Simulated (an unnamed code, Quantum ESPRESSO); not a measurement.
# Rh(100), 3 layers, 2×2 cell, Na on a bridge site: simulated STM images, part 5 of 5

What would a tunnelling microscope show on Rh(100), 3 layers, 2×2 cell, Na on a bridge site at either bias?

Quantum ESPRESSO 7.5; plane-wave DFT, PBEsol, GBRV ultrasoft pseudopotentials; geometry and cross-check by the unnamed code with PAW datasets.

So far. Step 2 (Relaxation with the unnamed code): The relaxation lowers the energy by 14 meV an atom. Held were the atoms numbered 1, 2, 3 and 4; the forces quoted are those on the free ones. Step 4 (Electrostatic potential): The vacuum slopes by 271 meV/Å, alike on both sides: the field of the images of an uncorrected polar slab, so these levels are no clean work functions.

### Step 10. Self-consistent run, with mixing_mode = TF, mixing_beta = 0.2 and electron_maxstep = 80

A sensitivity test on the input.

Level of this step: plane-wave DFT, PBEsol, GBRV ultrasoft pseudopotentials (Quantum ESPRESSO 7.5).

scf.w0.in

```
&control
  prefix = 'scf.w0'
  outdir = './out'
  pseudo_dir = './pseudo'
  calculation = 'scf'
  tprnfor = .true.
/
&system
  ibrav = 0
  nat = 13
  ntyp = 2
  ecutwfc = 40
  ecutrho = 200
  occupations = 'smearing'
  smearing = 'gaussian'
  degauss = 0.01
/
&electrons
  conv_thr = 1e-07
  mixing_beta = 0.2
  electron_maxstep = 80
  mixing_mode = 'TF'
/
ATOMIC_SPECIES
  Rh  102.9055  rh_pbesol_v1.4.uspp.F.UPF
  Na  22.9898  na_pbesol_v1.5.uspp.F.UPF
CELL_PARAMETERS angstrom
  5.37401153700000 0.00000000000000 0.00000000000000
  0.00000000000000 5.37401153700000 0.00000000000000
  0.00000000000000 0.00000000000000 20.80000000000000
ATOMIC_POSITIONS crystal
  Rh  0.000000000000 0.000000000000 0.360576923100
  Rh  0.000000000000 0.500000000000 0.360576923100
  Rh  0.500000000000 0.000000000000 0.360576923100
  Rh  0.500000000000 0.500000000000 0.360576923100
  Rh  0.250000000000 0.250708048517 0.450420611261
  Rh  0.250000000000 0.749291951483 0.450420611261
  Rh  0.750000000000 0.251601785897 0.450226190222
  Rh  0.750000000000 0.748398214103 0.450226190222
  Rh  -0.002205126283 0.000000000000 0.538251546574
  Rh  0.000345428361 0.500000000000 0.540843975301
  Rh  0.502205126283 0.000000000000 0.538251546574
  Rh  0.499654571639 0.500000000000 0.540843975301
  Na  0.250000000000 0.000000000000 0.657340554846
K_POINTS automatic
  4 4 1 0 0 0
```

Started as:

```
$ OMP_NUM_THREADS=1 mpirun -n 8 pw.x -nk 1 -in scf.w0.in > scf.w0.out
```

Log:

```text
[banner, memory and clock lines left out]
Program PWSCF v.7.5 starts
[citation notice left out]

[...]
Message from routine setup:
[...]
bravais-lattice index     =            0
     lattice parameter (alat)  =      10.1554  a.u.
     unit-cell volume          =    4053.7515 (a.u.)^3
     number of atoms/cell      =           13
     number of atomic types    =            2
     number of electrons       =       189.00
     number of Kohn-Sham states=          114
     kinetic-energy cutoff     =      40.0000  Ry
     charge density cutoff     =     200.0000  Ry
     scf convergence threshold =      1.0E-07
     mixing beta               =       0.2000
     number of iterations used =            8  TF        mixing
     Exchange-correlation= SLA  PW   PSX  PSC
                           (   1   4  10   8   0   0   0)

[...]
PseudoPot. # 1 for Rh read from file:
     ./pseudo/rh_pbesol_v1.4.uspp.F.UPF
     Pseudo is Ultrasoft + core correction, Zval = 15.0
     Generated by new atomic code, or converted to UPF format
     Using radial grid of  969 points,  7 beta functions with:
                l(1) =   0
                l(2) =   0
                l(3) =   1
                l(4) =   1
                l(5) =   2
                l(6) =   2
                l(7) =   2
     Q(r) pseudized with  8 coefficients,  rinner =    1.200   1.200   1.200
                                                       1.200   1.200

     PseudoPot. # 2 for Na read from file:
     ./pseudo/na_pbesol_v1.5.uspp.F.UPF
     Pseudo is Ultrasoft, Zval =  9.0
     Generated by new atomic code, or converted to UPF format
     Using radial grid of  819 points,  5 beta functions with:
                l(1) =   0
                l(2) =   0
                l(3) =   1
                l(4) =   1
                l(5) =   2
     Q(r) pseudized with  8 coefficients,  rinner =    1.250   1.250   1.250
                                                       1.250   1.250

     atomic species   valence    mass     pseudopotential
     Rh               15.00   102.90550     Rh( 1.00)
     Na                9.00    22.98980     Na( 1.00)

      4 Sym. Ops. (no inversion) found ( 2 have fractional translation)

[...]
number of k points=     9  Gaussian smearing, width (Ry)=  0.0100
[...]
Dense  grid:   193641 G-vectors     FFT dimensions: (  48,  45, 180)

     Smooth grid:   138543 G-vectors     FFT dimensions: (  48,  45, 160)

     Initial potential from superposition of free atoms

     starting charge     182.9925, renormalised to     189.0000

     negative rho (up, down):  6.625E-01 0.000E+00
     Starting wfcs are  149 randomized atomic wfcs

     Self-consistent Calculation

     iteration #  1     ecut=    40.00 Ry     beta= 0.20
     Davidson diagonalization with overlap
     ethr =  1.00E-02,  avg # of iterations =  3.4

     negative rho (up, down):  6.606E-01 0.000E+00

     total energy              =   -2149.10201775 Ry
     estimated scf accuracy    <      33.37998739 Ry

     iteration #  2     ecut=    40.00 Ry     beta= 0.20
[...]
negative rho (up, down):  6.671E-01 0.000E+00

[...]
total energy              =   -2148.92356030 Ry
     estimated scf accuracy    <       4.20187884 Ry

     iteration #  3     ecut=    40.00 Ry     beta= 0.20
[...]
negative rho (up, down):  6.913E-01 0.000E+00

[...]
total energy              =   -2148.36364340 Ry
     estimated scf accuracy    <       4.39950475 Ry

     iteration #  4     ecut=    40.00 Ry     beta= 0.20
[...]
negative rho (up, down):  7.070E-01 0.000E+00

[...]
total energy              =   -2148.58302491 Ry
     estimated scf accuracy    <       1.26330394 Ry

     iteration #  5     ecut=    40.00 Ry     beta= 0.20
[...]
negative rho (up, down):  7.212E-01 0.000E+00

[...]
total energy              =   -2148.58397786 Ry
     estimated scf accuracy    <       3.22847876 Ry

     iteration #  6     ecut=    40.00 Ry     beta= 0.20
[...]
negative rho (up, down):  7.565E-01 0.000E+00

[...]
total energy              =   -2148.46292909 Ry
     estimated scf accuracy    <       2.03980242 Ry

[...]
iteration # 71     ecut=    40.00 Ry     beta= 0.20
[...]
negative rho (up, down):  6.768E-01 0.000E+00

[...]
total energy              =   -2148.42877621 Ry
     estimated scf accuracy    <       0.00000024 Ry

     iteration # 72     ecut=    40.00 Ry     beta= 0.20
[...]
negative rho (up, down):  6.768E-01 0.000E+00

[...]
total energy              =   -2148.42877632 Ry
     estimated scf accuracy    <       0.00000016 Ry

     iteration # 73     ecut=    40.00 Ry     beta= 0.20
[...]
negative rho (up, down):  6.768E-01 0.000E+00

[...]
total energy              =   -2148.42877662 Ry
     estimated scf accuracy    <       0.00000014 Ry

     iteration # 74     ecut=    40.00 Ry     beta= 0.20
[...]
negative rho (up, down):  6.768E-01 0.000E+00

[...]
End of self-consistent calculation

          k = 0.0000 0.0000 0.0000 ( 17363 PWs)   bands (ev):

   -49.3240 -43.5214 -43.5207 -43.4661 -43.4647 -43.3593 -43.3456 -43.3436
   -43.1934 -43.0887 -43.0879 -43.0358 -43.0346 -42.8633 -42.8541 -42.8151
   -42.8092 -42.7523 -42.7507 -42.7316 -42.7302 -42.5558 -42.5186 -42.5097
   -42.4895 -42.4833 -42.4704 -42.4474 -42.4452 -42.4430 -42.4334 -42.4312
   -42.4267 -42.4201 -42.4198 -42.3972 -42.3964 -21.4159 -21.4050 -21.3939
    -3.5395  -2.3480  -2.1965  -2.0662  -2.0186  -2.0098  -1.8948  -1.8895
    -1.8646  -1.7240  -1.7186  -1.5380  -0.9062  -0.6779  -0.2822  -0.2748
     0.1536   0.1565   0.2418   0.2531   0.2684   0.5212   0.5288   0.7122
     0.7174   0.7704   0.7895   0.9452   0.9455   0.9555   0.9580   1.0066
     1.0144   1.5030   2.1692   2.1713   2.2261   2.2580   2.2747   2.7536
     2.7640   2.7854   2.8412   3.0865   3.0868   3.1275   3.2224   3.2299
     3.4909   3.5300   3.5591   3.7533   3.7782   3.7843   3.7856   4.0289
     4.0320   4.1670   4.1678   4.1715   4.4160   4.7048   4.8479   4.8637
     4.9547   4.9982   5.7546   6.1138   6.1359   6.2236   6.2406   6.8477
     7.6539   7.8872

          k = 0.0000 0.2500 0.0000 ( 17338 PWs)   bands (ev):

   -49.3240 -43.5106 -43.4702 -43.4629 -43.4094 -43.3508 -43.3393 -43.3237
   -43.2200 -43.1571 -43.1083 -43.0811 -43.0437 -42.8417 -42.7982 -42.7971
   -42.7625 -42.7572 -42.7368 -42.7044 -42.7042 -42.5423 -42.5303 -42.5166
   -42.5014 -42.4999 -42.4886 -42.4819 -42.4757 -42.4556 -42.4464 -42.4408
   -42.4343 -42.4330 -42.4260 -42.4175 -42.3995 -21.4159 -21.4050 -21.3940
    -3.1667  -2.0788  -2.0407  -1.9862  -1.7557  -1.7203  -1.7084  -1.6696
    -1.6396  -1.6301  -1.5088  -1.3191  -0.7604  -0.6055  -0.4206  -0.2556
    -0.2362   0.0209   0.0503   0.2578   0.2763   0.4091   0.4713   0.7020
     0.7485   0.7847   0.9532   0.9548   0.9678   1.0000   1.0246   1.0755
     1.4809   1.5865   1.7942   1.8458   2.0462   2.1670   2.3070   2.3812
     2.5790   2.6552   2.8231   2.8737   2.9359   3.0181   3.0543   3.0741
     3.1213   3.1506   3.1706   3.3970   3.4869   3.5916   3.7219   3.9398
     3.9428   3.9542   3.9738   4.0009   4.0527   4.0590   4.0824   4.3038
     4.5903   5.2569   6.3693   6.4502   6.5569   6.6027   6.8787   7.3469
     7.8242   8.0180

[...]
the Fermi energy is     3.4873 ev

!    total energy              =   -2148.42877754 Ry
     estimated scf accuracy    <       0.00000009 Ry
     smearing contrib. (-TS)   =      -0.01351953 Ry
     internal energy E=F+TS    =   -2148.41525801 Ry

     The total energy is F=E-TS. E is the sum of the following terms:
     one-electron contribution =  -14737.32907086 Ry
     hartree contribution      =    7416.54380739 Ry
     xc contribution           =    -370.56699398 Ry
     ewald contribution        =    5542.93699944 Ry

     convergence has been achieved in  74 iterations

     negative rho (up, down):  6.768E-01 0.000E+00

     Forces acting on atoms (cartesian axes, Ry/au):

     atom    1 type  1   force =     0.00059487    0.00000000    0.02091919
     atom    2 type  1   force =     0.00070935    0.00000000    0.01643908
     atom    3 type  1   force =    -0.00059487    0.00000000    0.02091919
     atom    4 type  1   force =    -0.00070935    0.00000000    0.01643908
     atom    5 type  1   force =     0.00000000   -0.00005003    0.00030192
     atom    6 type  1   force =     0.00000000    0.00005003    0.00030192
     atom    7 type  1   force =    -0.00000000    0.00015118   -0.00052475
     atom    8 type  1   force =     0.00000000   -0.00015118   -0.00052475
     atom    9 type  1   force =    -0.00034171    0.00000000   -0.01733635
     atom   10 type  1   force =     0.00023058   -0.00000000   -0.01816946
     atom   11 type  1   force =     0.00034171    0.00000000   -0.01733635
     atom   12 type  1   force =    -0.00023058    0.00000000   -0.01816946
     atom   13 type  2   force =     0.00000000    0.00000000   -0.00325927

     Total force =     0.051870     Total SCF correction =     0.000829

[...]
```

Hardware: 8 MPI ranks of Arm Neoverse V1, shared host.

Beside the run it was changed from:

```
        quantity   this run  unchanged run  difference
free energy (eV)  -29230.86      -29230.86      4.1e-7
  SCF iterations         74             23
```

The free energy moves by +3.1e-05 meV an atom.

### Step 11. Ground state, with no smearing, no degauss and occupations = fixed

One more run, with a changed input.

scf.bad.in

```
&control
  prefix = 'scf.bad'
  outdir = './out'
  pseudo_dir = './pseudo'
  calculation = 'scf'
  tprnfor = .true.
/
&system
  ibrav = 0
  nat = 13
  ntyp = 2
  ecutwfc = 40
  ecutrho = 200
  occupations = 'fixed'
/
&electrons
  conv_thr = 1e-07
  mixing_beta = 0.4
  electron_maxstep = 100
  mixing_mode = 'local-TF'
/
ATOMIC_SPECIES
  Rh  102.9055  rh_pbesol_v1.4.uspp.F.UPF
  Na  22.9898  na_pbesol_v1.5.uspp.F.UPF
CELL_PARAMETERS angstrom
  5.37401153700000 0.00000000000000 0.00000000000000
  0.00000000000000 5.37401153700000 0.00000000000000
  0.00000000000000 0.00000000000000 20.80000000000000
ATOMIC_POSITIONS crystal
  Rh  0.000000000000 0.000000000000 0.360576923100
  Rh  0.000000000000 0.500000000000 0.360576923100
  Rh  0.500000000000 0.000000000000 0.360576923100
  Rh  0.500000000000 0.500000000000 0.360576923100
  Rh  0.250000000000 0.250708048517 0.450420611261
  Rh  0.250000000000 0.749291951483 0.450420611261
  Rh  0.750000000000 0.251601785897 0.450226190222
  Rh  0.750000000000 0.748398214103 0.450226190222
  Rh  -0.002205126283 0.000000000000 0.538251546574
  Rh  0.000345428361 0.500000000000 0.540843975301
  Rh  0.502205126283 0.000000000000 0.538251546574
  Rh  0.499654571639 0.500000000000 0.540843975301
  Na  0.250000000000 0.000000000000 0.657340554846
K_POINTS automatic
  4 4 1 0 0 0
```

Started as:

```
$ OMP_NUM_THREADS=1 mpirun -n 8 pw.x -nk 1 -in scf.bad.in > scf.bad.out
```

Log:

```text
[banner, memory and clock lines left out]
Program PWSCF v.7.5 starts

          URL

     Message from routine setup:
     the system is metallic, specify occupations
     Message from routine setup:
     using ibrav=0 with symmetry is DISCOURAGED, use correct ibrav instead

     bravais-lattice index     =            0
     lattice parameter (alat)  =      10.1554  a.u.
     unit-cell volume          =    4053.7515 (a.u.)^3
     number of atoms/cell      =           13
     number of atomic types    =            2
     number of electrons       =       189.00
     number of Kohn-Sham states=           95
     kinetic-energy cutoff     =      40.0000  Ry
     charge density cutoff     =     200.0000  Ry
     scf convergence threshold =      1.0E-07
     mixing beta               =       0.4000
     number of iterations used =            8  local-TF  mixing
     Exchange-correlation= SLA  PW   PSX  PSC
                           (   1   4  10   8   0   0   0)

     celldm(1)=  10.155410  celldm(2)=   0.000000  celldm(3)=   0.000000
     celldm(4)=   0.000000  celldm(5)=   0.000000  celldm(6)=   0.000000

     crystal axes: (cart. coord. in units of alat)
               a(1) = (   1.000000   0.000000   0.000000 )
               a(2) = (   0.000000   1.000000   0.000000 )
               a(3) = (   0.000000   0.000000   3.870479 )

     reciprocal axes: (cart. coord. in units 2 pi/alat)
               b(1) = (  1.000000  0.000000  0.000000 )
               b(2) = (  0.000000  1.000000  0.000000 )
               b(3) = (  0.000000  0.000000  0.258366 )

     PseudoPot. # 1 for Rh read from file:
     ./pseudo/rh_pbesol_v1.4.uspp.F.UPF
     Pseudo is Ultrasoft + core correction, Zval = 15.0
     Generated by new atomic code, or converted to UPF format
     Using radial grid of  969 points,  7 beta functions with:
                l(1) =   0
                l(2) =   0
                l(3) =   1
                l(4) =   1
                l(5) =   2
                l(6) =   2
                l(7) =   2
     Q(r) pseudized with  8 coefficients,  rinner =    1.200   1.200   1.200
                                                       1.200   1.200

     PseudoPot. # 2 for Na read from file:
     ./pseudo/na_pbesol_v1.5.uspp.F.UPF
     Pseudo is Ultrasoft, Zval =  9.0
     Generated by new atomic code, or converted to UPF format
     Using radial grid of  819 points,  5 beta functions with:
                l(1) =   0
                l(2) =   0
                l(3) =   1
                l(4) =   1
                l(5) =   2
     Q(r) pseudized with  8 coefficients,  rinner =    1.250   1.250   1.250
                                                       1.250   1.250

     atomic species   valence    mass     pseudopotential
     Rh               15.00   102.90550     Rh( 1.00)
     Na                9.00    22.98980     Na( 1.00)

[...]
-1.2967  -1.2751  -1.2702  -1.2631  -1.2346  -1.2258  -1.2074  -1.1941
    -0.7651  -0.7547  -0.7511  -0.7403  -0.4360  -0.4182  -0.4094  -0.3951
    -0.3713  -0.3457  -0.3396  -0.3385  -0.2817  -0.2770  -0.2708

          k = 0.2500 0.0000 0.0000 ( 17338 PWs)   bands (ev):

   -51.2904 -46.4937 -46.4530 -46.4404 -46.3846 -46.2428 -46.2279 -46.2146
   -46.1383 -46.1105 -46.0891 -46.0662 -46.0308 -45.7081 -45.6817 -45.6684
   -45.6509 -45.6329 -45.6212 -45.6004 -45.5848 -45.4290 -45.4127 -45.3917
   -45.3851 -45.3803 -45.3658 -45.3609 -45.3581 -45.3531 -45.3437 -45.3376
   -45.3307 -45.3272 -45.3117 -45.3052 -45.2981 -23.3798 -23.3678 -23.3655
    -6.0478  -5.0216  -4.9575  -4.8730  -4.6551  -4.6179  -4.5871  -4.5522
    -4.5262  -4.4943  -4.4059  -4.1545  -3.6269  -3.4616  -3.2900  -3.1869
    -3.0992  -2.8708  -2.8316  -2.6179  -2.5980  -2.4495  -2.4326  -2.1720
    -2.1307  -2.0809  -1.9706  -1.9384  -1.9130  -1.8865  -1.8562  -1.8333
    -1.3751  -1.3110  -1.0397  -0.8997  -0.7955  -0.7618  -0.4960  -0.4900
    -0.2631  -0.1956  -0.0326   0.0056   0.0592   0.1506   0.2044   0.2279
     0.2535   0.2874   0.2989   0.5277   0.6241   0.6972   0.9907

          k =-0.5000 0.0000 0.0000 ( 17268 PWs)   bands (ev):

   -51.2904 -46.4722 -46.4711 -46.3032 -46.2839 -46.2514 -46.2318 -46.2301
   -46.2267 -46.1675 -46.1632 -46.0504 -46.0467 -45.6771 -45.6748 -45.6425
   -45.6410 -45.5574 -45.5319 -45.5136 -45.5120 -45.4874 -45.4861 -45.4772
   -45.4753 -45.3861 -45.3851 -45.3785 -45.3783 -45.3569 -45.3539 -45.3443
   -45.3441 -45.3163 -45.3152 -45.3053 -45.3053 -23.3799 -23.3678 -23.3655
    -5.3061  -5.2906  -4.4548  -4.4326  -4.3791  -4.3785  -4.2713  -4.2628
    -4.2591  -4.2576  -4.0641  -4.0435  -3.8496  -3.8407  -3.6841  -3.6789
    -3.1736  -3.1624  -2.6647  -2.6484  -2.4367  -2.4332  -1.9861  -1.9599
    -1.9104  -1.8888  -1.7893  -1.7712  -1.6722  -1.6395  -1.5031  -1.4450
    -1.4439  -1.4043  -1.3404  -1.3294  -0.9925  -0.9688  -0.9463  -0.9432
    -0.9388  -0.9131  -0.4747  -0.4212  -0.1781  -0.1542  -0.1128  -0.1123
     0.0050   0.0201   0.0969   0.1021   0.2375   0.3124   0.6303

          k =-0.5000 0.2500 0.0000 ( 17322 PWs)   bands (ev):

   -51.2904 -46.4141 -46.4130 -46.2944 -46.2751 -46.2568 -46.2371 -46.2178
   -46.2141 -46.1725 -46.1686 -46.1158 -46.1122 -45.6275 -45.6256 -45.6046
   -45.6043 -45.5500 -45.5245 -45.5088 -45.5082 -45.4861 -45.4852 -45.4792
   -45.4763 -45.3837 -45.3831 -45.3786 -45.3779 -45.3755 -45.3739 -45.3617
   -45.3612 -45.3519 -45.3505 -45.3439 -45.3436 -23.3799 -23.3677 -23.3656
    -4.9208  -4.9064  -4.2182  -4.1983  -4.1878  -4.1852  -4.0513  -4.0475
    -3.9470  -3.9392  -3.9290  -3.9274  -3.6957  -3.6899  -3.6485  -3.6440
    -3.0836  -3.0719  -2.6609  -2.6375  -2.4997  -2.4924  -2.2242  -2.2192
    -2.0893  -2.0497  -2.0261  -2.0251  -1.7557  -1.7465  -1.7367  -1.7311
    -1.2456  -1.2005  -1.0683  -1.0593  -1.0425  -1.0148  -1.0002  -0.9925
    -0.8926  -0.8374  -0.7038  -0.6952  -0.5754  -0.5704  -0.2292  -0.2055
    -0.1582  -0.1497   0.0728   0.0784   0.1073   0.1101   0.3796

     highest occupied, lowest unoccupied level (ev):     0.9041   -0.2708

     WARNING: integrated charge=   188.00000000, expected=   189.00000000

 %%%%%%%%%%%%%%%%%%%%%%%%%%%%%%%%%%%%%%%%%%%%%%%%%%%%%%%%%%%%%%%%%%%%%%%%%%%%%%
     Error in routine electrons (1):
     charge is wrong: smearing is needed
 %%%%%%%%%%%%%%%%%%%%%%%%%%%%%%%%%%%%%%%%%%%%%%%%%%%%%%%%%%%%%%%%%%%%%%%%%%%%%%

     stopping ...
[the rest left out]
[key lines of the parts left out:]
total energy              =   -2148.50467205 Ry
```

Residual by cycle:

cycle, log10 residual and a bar from the least value:
```
        1        1.6 ############################
        7        2.1 ##############################
       12        1.7 #############################
       18        1.6 ############################
       24       -0.3 ######################
       29       -1.0 ###################
       35       -1.0 ###################
       40       -2.7 #############
       46       -2.2 ###############
       52       -2.4 ##############
       57       -5.0 #####
       63       -6.5
```

The program stopped the run after its cycles had begun.

After 63 cycles the residual stands at 3.5e-7, still falling.

The fault put into the input: fixed occupations for a metal (system.occupations = "fixed", system.smearing left out and system.degauss left out).

The message: “electrons (1): charge is wrong: smearing is needed”. Fixed occupations need an even electron count and a gap; a metal needs smearing.

### Step 12. What came out

```
corrugation, -0.5 to 0 eV, current set at 2.5 Å : 0.83 Å
corrugation, -0.5 to 0 eV, current set at 3.5 Å : 0.54 Å
corrugation, 0 to 0.5 eV, current set at 2.5 Å  : 0.91 Å
corrugation, 0 to 0.5 eV, current set at 3.5 Å  : 0.59 Å
corrugation, -1.5 to 0 eV, current set at 2.5 Å : 0.80 Å
corrugation, -1.5 to 0 eV, current set at 3.5 Å : 0.59 Å
```

The largest range of heights, 0.91 Å, belongs to the window 0 to 0.5 eV. For filled states (-0.5 to 0 eV) the brightest point lies 0.0 Å, in the plane, from a top Na atom, and the map's contrast (largest over least) is 3.3. For empty states (0 to 0.5 eV) the brightest point lies 0.0 Å, in the plane, from a top Na atom, and the map's contrast (largest over least) is 3.4. Corrugations from the two codes differ by at most 0.15 Å; the cause was not traced. The unnamed code ran under PBE. The images are Tersoff-Hamann maps for an s-wave tip at heights below those of a real microscope, with no tip-induced band bending.

[Logs are printed without paths, hosts, clocks, repeated set-up lines and the standing remarks that a program may print on its own settings, such as how far it seeks lower states.]

[Hosts, paths, dates, database ids (printed as entryN), source tags and the programs' standing remarks are cut or masked in the printed files.]

[Maps of the electrostatic potential energy from the unnamed code leave out the sawtooth potential of an applied field or a dipole correction, so their vacuum need not be flat; planar profiles and work functions include it.]
